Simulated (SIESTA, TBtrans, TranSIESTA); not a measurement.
# 7 atomic layers of Ge(001) between NiSi2(001) leads (relaxed at zero bias, lead layers held): electron transport, part 4 of 4

A study of how the conductance of 7 atomic layers of Ge(001) between NiSi2(001) leads (relaxed at zero bias, lead layers held) changes with the level of theory. The current runs along the third cell vector; the first and last atoms are layers of the leads.

SIESTA 5.4.2, TranSIESTA 5.4.2 and TBtrans 5.4.2; PBE, numerical atomic orbitals (DZP), PseudoDojo norm-conserving files converted to PSML; other levels are named step by step (the session's first sound run).

So far, conductance (G₀): step 5 (transmission at zero bias) 0.175; step 7 (case periodic cell) 0.175; step 9 (case basis SZP, periodic cell) 0.173; step 11 (LDA PseudoDojo norm-conserving, case functional LDA, periodic …) 0.175.

### Step 13. Transmission at zero bias

This step: PBE, numerical atomic orbitals (DZP), PseudoDojo norm-conserving files converted to PSML; Hamiltonian of the periodic cell between leads' self-energies (TBtrans 5.4.2).

File TBT.fdf:

```
TS.Voltage 0 eV
TBT.HS DEV.TSHS
%block TBT.k
  28 0 0 0.0
  0 28 0 0.0
  0 0 1 0.0
%endblock TBT.k
%block TBT.Contour.line
  from -0.62 eV to 0.62 eV
  delta 0.04 eV
  method mid-rule
%endblock TBT.Contour.line
TBT.T.Bulk true
TBT.DOS.Gf true
TBT.T.Eig 0
TBT.Elecs.Eta 0.0001 eV
%include DEV.fdf
```

Run with:

```bash
OMP_NUM_THREADS=1 mpirun -n 8 tbtrans TBT.fdf > dense.tbt0.out
```

The log of the run:

```text
[set-up: chosen lines alone; mixer, timer, moment and ruler lines and repeats of a warning are left out throughout]
                           *  WELCOME TO TBtrans  *
reinit: Reading from file TBT.fdf
reinit: System Label: DEV
tbt: Number of transport k-points = 394
tbt: Electronic temperature (reference)             =  300.0000 K
tbt: No applied bias
tbt:           >> Electrodes <<
tbt: >> Left
tbt:   Chemical shift                               =    0.000000 eV
tbt:   Electronic temperature                       =  300.000000 K
[...]
tbt:   Electronic temperature                       =  300.000000 K
tbt:   Electrode self-energy imaginary Eta          =  0.1000E-03 eV
ts:              >> TBtrans contour <<
 Left principal cell is perfect!
 Right principal cell is perfect!
Region (21): [A]-device
  [ 13 -- 33 ]
  [ 1 -- 12 ]
  [ 13 -- 19 ]
  [ 34 -- 45 ]
  [ 26 -- 33 ]
Region (4): [TRI] device region
tbt: [memory] sum of electrode and sparse: 26.381 MB
tbt: Estimated file size of DEV.TBT.nc: 32.402 MB
[...]
Currents (ensure entire Fermi function window):
Left -> Right, V [V] / I [A]:  0.00000     V /  0.00000     A
Left -> Right, V [V] / P [W]:  0.00000     V /  0.00000     W
```

Run time: 11 min. Hardware: 8 MPI ranks of Arm Neoverse V2, shared host; peak memory 0.58 GiB.

One spin. Transmission against energy, zero at the Fermi level:

energy (eV), transmission and a bar from the least value:
```
   -0.600      0.232 ##############################
   -0.560      0.228 ############################
   -0.480      0.215 #######################
   -0.440      0.214 #######################
   -0.360      0.172 ######
   -0.320      0.156 
   -0.240      0.166 ####
   -0.200      0.188 ############
   -0.160      0.210 #####################
   -0.080      0.191 ##############
   -0.040      0.196 ###############
    0.000      0.189 #############
    0.040      0.189 #############
    0.080      0.184 ###########
    0.160      0.177 ########
    0.200      0.180 #########
    0.240      0.191 ##############
    0.320      0.186 ############
    0.360      0.189 #############
    0.440      0.205 ###################
    0.480      0.204 ###################
    0.560      0.227 ############################
    0.600      0.220 #########################
```

The conductance is 0.190 G0, 8.6 % over that of the case PBE, DZP. Per area that is a resistance of 0.0100 Ω µm², or 8.19 fΩ m² once the contact resistance of the lead's 1.037 channels (thermal mean) is taken off.

### Step 14. Levels compared

This step: transmission of one junction over levels of basis, functional and code, with cost (SIESTA post-processed).

The levels are set side by side. They share one geometry, unless a row names other leads, so they differ by the settings that each row names.

Times from shared hosts. Ladder, by row:

```csv
level,program,"T at E_F, sum over listed spins",conductance (G0),r.m.s. of T(E) from the first row,"core-minutes, all zero-bias steps"
"PBE, DZP",TBtrans,0.1637,0.1754,0,215.9
periodic cell,TBtrans,0.1624,0.1747,0.01559,79.06
"basis SZP, periodic cell",TBtrans,0.1799,0.1725,0.01883,33.37
"functional LDA, periodic cell",TBtrans,0.1687,0.1754,0.02282,81.86
"periodic cell, transverse k mesh 28×28",TBtrans,0.1888,0.1904,0.01466,142.7
```

1e-10 stands for smaller values and for energies where a level's lead has no channel. Transmission against energy, zero at the Fermi level:

```csv
energy (eV),"PBE, DZP",periodic cell,"basis SZP, periodic cell","functional LDA, periodic cell","periodic cell, transverse k mesh …"
-0.600,0.273,0.239,0.225,0.257,0.232
-0.520,0.227,0.218,0.211,0.220,0.215
-0.480,0.204,0.202,0.193,0.218,0.215
-0.440,0.202,0.201,0.193,0.209,0.214
-0.360,0.174,0.154,0.141,0.149,0.172
-0.280,0.122,0.123,0.130,0.148,0.134
-0.240,0.136,0.170,0.156,0.177,0.166
-0.200,0.185,0.213,0.176,0.247,0.188
-0.160,0.227,0.262,0.230,0.245,0.210
-0.120,0.195,0.202,0.214,0.203,0.199
-0.040,0.180,0.195,0.157,0.179,0.196
0.000,0.164,0.162,0.180,0.169,0.189
0.040,0.181,0.165,0.171,0.166,0.189
0.120,0.181,0.181,0.156,0.200,0.184
0.160,0.197,0.196,0.184,0.202,0.177
0.200,0.185,0.184,0.177,0.196,0.180
0.240,0.190,0.188,0.149,0.196,0.191
0.280,0.171,0.178,0.168,0.195,0.184
0.360,0.202,0.203,0.214,0.214,0.189
0.440,0.201,0.208,0.213,0.205,0.205
0.480,0.185,0.182,0.188,0.233,0.204
0.520,0.227,0.215,0.221,0.224,0.222
0.600,0.220,0.233,0.204,0.256,0.220
```

### Step 15. Outcome

- conductance, PBE, DZP: 0.175 G₀
- conductance, periodic cell: 0.175 G₀
- conductance, basis SZP, periodic cell: 0.173 G₀
- conductance, functional LDA, periodic cell: 0.175 G₀
- conductance, periodic cell, transverse k mesh 28×28: 0.190 G₀
- largest force component left on a free atom in the relaxation shown, at its settings: 0.0727 eV/Å

What this shows: The conductance is 0.175 G0 by PBE, DZP and spans 0.173 (basis SZP, periodic cell) to 0.190 G0 (periodic cell, transverse k mesh 28×28) over the 5 levels of the ladder counted here; side tests aren't counted. So the choice hardly matters here. In the case PBE, DZP the junction passes 18 % of what the lead's channels allow. Among rungs that give a conductance the cost spans 33 to 216 core-minutes on shared hosts, where costs within about 30 % count as alike and the number of cycles enters too; among the ladder's rungs the cheapest within 10 % of the conductance by PBE, DZP is basis SZP, periodic cell, a match at the Fermi level that need not hold over the whole curve. In the case basis SZP, periodic cell T(E) doesn't run one way near the Fermi level; it lies from 0.16 to 0.19 within 0.08 eV. T(E) is not on one transverse mesh throughout (14×14 and 28×28), so differences between cases hold the meshes' errors too. TranSIESTA warns that the electrodes have fewer than the 20 k-points along the current that it recommends. The first level has open boundaries; rungs on a periodic cell are best compared with each other, since against an open run the change of boundary enters too. The barrier is strained to the lead's lattice, with one termination and registry; semilocal functionals give it too small a gap. Of the session's 17 records, 4 are not shown: repeated electrode runs and relaxations, cycles of the same form as earlier ones, some side tests of settings, or summaries that rest on unsound runs.

[Logs are printed without paths, hosts, clocks, repeated set-up lines and the standing remarks that a program may print on its own settings, such as how far it seeks lower states.]

[Hosts, paths, dates, database ids (printed as entryN), source tags and the programs' standing remarks are cut or masked in the printed files.]

[The hand estimate by Mott's formula is printed only where it lies within 25 % of the full integral.]
